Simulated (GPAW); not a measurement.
# Screening of a field by 2H-VS2 monolayer, part 2 of 2

Wanted: the out-of-plane polarisability of 2H-VS2 monolayer.

GPAW 26.7.0; GPAW, PAW setups; layer in a repeated cell with vacuum, relaxation of atoms and in-plane cell (the session's first sound run).

So far. Step 5 (In a field): The dipole is now -0.0246 e Å, against 7.5e-5 in the run without a field.

**8. Field on (continued)**

Level of this step: GPAW, PAW setups; slab in vacuum (GPAW).

The electrostatic potential energy of an electron (without an applied field's), less the Fermi level, planar mean by z:

z (Å), electrostatic potential energy of an electron (without an applied field's), less the Fermi level, planar mean (eV) and a bar from the least value:
```
        0        6.0 ##############################
        1        6.2 ##############################
        2        6.2 ##############################
        3        6.2 ##############################
        4        6.2 ##############################
        5        6.2 ##############################
        6        6.2 ##############################
        7        6.1 ##############################
        8        4.0 ###########################
        9      -18.3 
       10       -7.4 ##############
       11       -7.3 ##############
       12      -18.5 
       13        3.6 ###########################
       14        5.6 #############################
       15        5.7 #############################
       16        5.7 #############################
       17        5.7 #############################
       18        5.7 #############################
       19        5.7 #############################
       20        5.7 #############################
```

The dipole is now 0.0246 e Å, against 7.5e-5 in the run without a field.

**9. Field on**

Input file run.py:

```python
import json
import numpy as np
from ase import Atoms
from gpaw import GPAW, PW
from gpaw.external import ConstantElectricField

slab = Atoms(
    ['S', 'V', 'S'],
    positions=[
        [-0.00000, 1.83924, 9.00000],
        [0.00000, 0.00000, 10.49481],
        [-0.00000, 1.83924, 11.98960]],
    cell=[[3.18565, 0.0, 0.0], [-1.59282, 2.75885, 0.0], [0.0, 0.0, 20.9896]],
    pbc=[True, True, False],
    magmoms=[0.0, 1.0, 0.0])

slab.calc = GPAW(mode=PW(400), xc='PBE', kpts={'size': (12, 12, 1), 'gamma': True},
                 occupations={'name': 'fermi-dirac', 'width': 0.05}, nbands='160%',
                 convergence={'density': 1e-05}, maxiter=200,
                 poissonsolver={'dipolelayer': 'xy'},
                 external=ConstantElectricField(0.2, [0, 0, 1]),
                 symmetry={'tolerance': 1e-3}, txt='slab.txt')
result = {}
energy = slab.get_potential_energy()
fermi = slab.calc.get_fermi_level()
v = slab.calc.get_electrostatic_potential().mean((0, 1)) - fermi
n = slab.calc.get_pseudo_density().mean((0, 1))
L = slab.cell[2, 2]
z = np.arange(len(v)) * L / len(v)
low, high = slab.positions[:, 2].min(), slab.positions[:, 2].max()
below, above = np.interp([low - 6.8, high + 6.8], z, v)
slopes = [np.interp(x, z, np.gradient(v, z)) for x in (low - 6.8, high + 6.8)]
eps = np.array([[slab.calc.get_eigenvalues(k, s) for k in range(len(slab.calc.get_ibz_k_points()))]
                for s in range(slab.calc.get_number_of_spins())]) - fermi
top, bottom = eps[eps < 0].max(), eps[eps > 0].min()
dipole = slab.get_dipole_moment()[2]
print(f'energy {energy:.4f} eV, Fermi level {fermi:.4f} eV, dipole {dipole:.5f} e A')
print(f'potential 6.8 A off the faces, from the Fermi level: lower {below:.4f} eV, upper {above:.4f} eV')
print(f'slope of the potential there: lower {slopes[0]:.5f}, upper {slopes[1]:.5f} eV/A')
print(f'nearest levels on the mesh: {top:.4f} and {bottom:.4f} eV')
print('magnetic moment', round(slab.get_magnetic_moment(), 3))
result.update(energy=energy, fermi=fermi, dipole=dipole, below=below, above=above, slopes=slopes, edges=[top, bottom],
              z=z.tolist(), v=v.tolist(), n=n.tolist(), positions=slab.positions.tolist(),
              forces=slab.get_forces(apply_constraint=False).tolist(), moments=slab.get_magnetic_moments().tolist())
json.dump(result, open('result.json', 'w'))
```

Started as:

```bash
$ OMP_NUM_THREADS=1 OPENBLAS_NUM_THREADS=1 python run.py
```

Log:

```text
energy -19.2857 eV, Fermi level -2.4752 eV, dipole 0.04916 e A
potential 6.8 A off the faces, from the Fermi level: lower 6.4585 eV, upper 5.4463 eV
slope of the potential there: lower 0.00001, upper -0.00001 eV/A
nearest levels on the mesh: -0.0313 and 0.0163 eV
magnetic moment 0.954
```

Elapsed: 3.5 min, on 1 thread of Arm Neoverse V2, shared host; peak memory 0.4 GiB.

Electrostatic potential energy of an electron (without an applied field's), less the Fermi level, planar mean against z:

| z (Å) | electrostatic potential energy of an electron (without an applied field's), less the Fermi level, planar mean (eV) |
| --- | --- |
| 0.0 | 5.95 |
| 0.5 | 6.46 |
| 1.0 | 6.46 |
| 1.5 | 6.46 |
| 2.0 | 6.46 |
| 2.5 | 6.46 |
| 3.0 | 6.46 |
| 3.5 | 6.46 |
| 4.0 | 6.46 |
| 4.5 | 6.46 |
| 5.0 | 6.46 |
| 5.5 | 6.46 |
| 6.0 | 6.45 |
| 6.5 | 6.44 |
| 7.0 | 6.35 |
| 7.5 | 5.98 |
| 8.0 | 4.18 |
| 8.5 | -3.67 |
| 9.0 | -18.1 |
| 9.5 | -6.74 |
| 10.0 | -7.33 |
| 10.5 | -14.6 |
| 11.0 | -7.34 |
| 11.5 | -7.33 |
| 12.0 | -18.7 |
| 12.5 | -4.13 |
| 13.0 | 3.35 |
| 13.5 | 5.03 |
| 14.0 | 5.36 |
| 14.5 | 5.43 |
| 15.0 | 5.44 |
| 15.5 | 5.45 |
| 16.0 | 5.45 |
| 16.5 | 5.45 |
| 17.0 | 5.45 |
| 17.5 | 5.45 |
| 18.0 | 5.45 |
| 18.5 | 5.45 |
| 19.0 | 5.45 |
| 19.5 | 5.45 |
| 20.0 | 5.45 |
| 20.5 | 5.45 |

The dipole is now 0.0492 e Å, against 7.5e-5 in the run without a field.

**10. Field on**

Changes to run.py since step 9:

```diff
@@ -20,3 +20,3 @@
                  poissonsolver={'dipolelayer': 'xy'},
-                 external=ConstantElectricField(0.2, [0, 0, 1]),
+                 external=ConstantElectricField(0.3, [0, 0, 1]),
                  symmetry={'tolerance': 1e-3}, txt='slab.txt')
```

Log:

```text
energy -19.2919 eV, Fermi level -2.4769 eV, dipole 0.07376 e A
potential 6.8 A off the faces, from the Fermi level: lower 6.7142 eV, upper 5.1956 eV
slope of the potential there: lower 0.00001, upper -0.00002 eV/A
nearest levels on the mesh: -0.0310 and 0.0164 eV
magnetic moment 0.954
```

It took 3.5 min on 1 thread; peak memory 0.4 GiB.

The dipole is now 0.0738 e Å, against 7.5e-5 in the run without a field.

**11. The series**

The members are put on one axis.

This step: induced dipole against applied field (GPAW 26.7.0).

The dipole along the normal by field:

| field (V/Å) | dipole along the normal (e·Å) |
| --- | --- |
| -0.200 | -0.0492 |
| -0.100 | -0.0246 |
| -0.050 | -0.0123 |
| 0.000 | 7.5e-5 |
| 0.050 | 0.0123 |
| 0.100 | 0.0246 |
| 0.200 | 0.0492 |
| 0.300 | 0.0738 |

**12. Results**

```
work function, both faces                      : 5.95 eV
dipole along the normal                        : 7.5e-5 e Å, near the numerical noise
induced dipole per field                       : 0.246 e Å per V/Å
out-of-plane polarisability per area, α/(ε0 A) : 5.06 Å
```

What this shows: The field induces 0.246 e Å per V/Å, a polarisable thickness α/(ε0 A) of 5.06 Å beside 2.99 Å between the outermost nuclei. A perfect conductor would give the distance between its two image planes; a dielectric of thickness t gives t(1 - 1/ε). The induced dipole is linear in the field over this range. One magnetic start was tried; another order may lie lower. The layer's cell and atoms come from the relaxation; spin-orbit coupling and temperature are left out.

[Logs are printed without paths, hosts, clocks, repeated set-up lines and the standing remarks that a program may print on its own settings, such as how far it seeks lower states.]

[Hosts, paths, dates, database ids (printed as entryN), source tags and the programs' standing remarks are cut or masked in the printed files.]
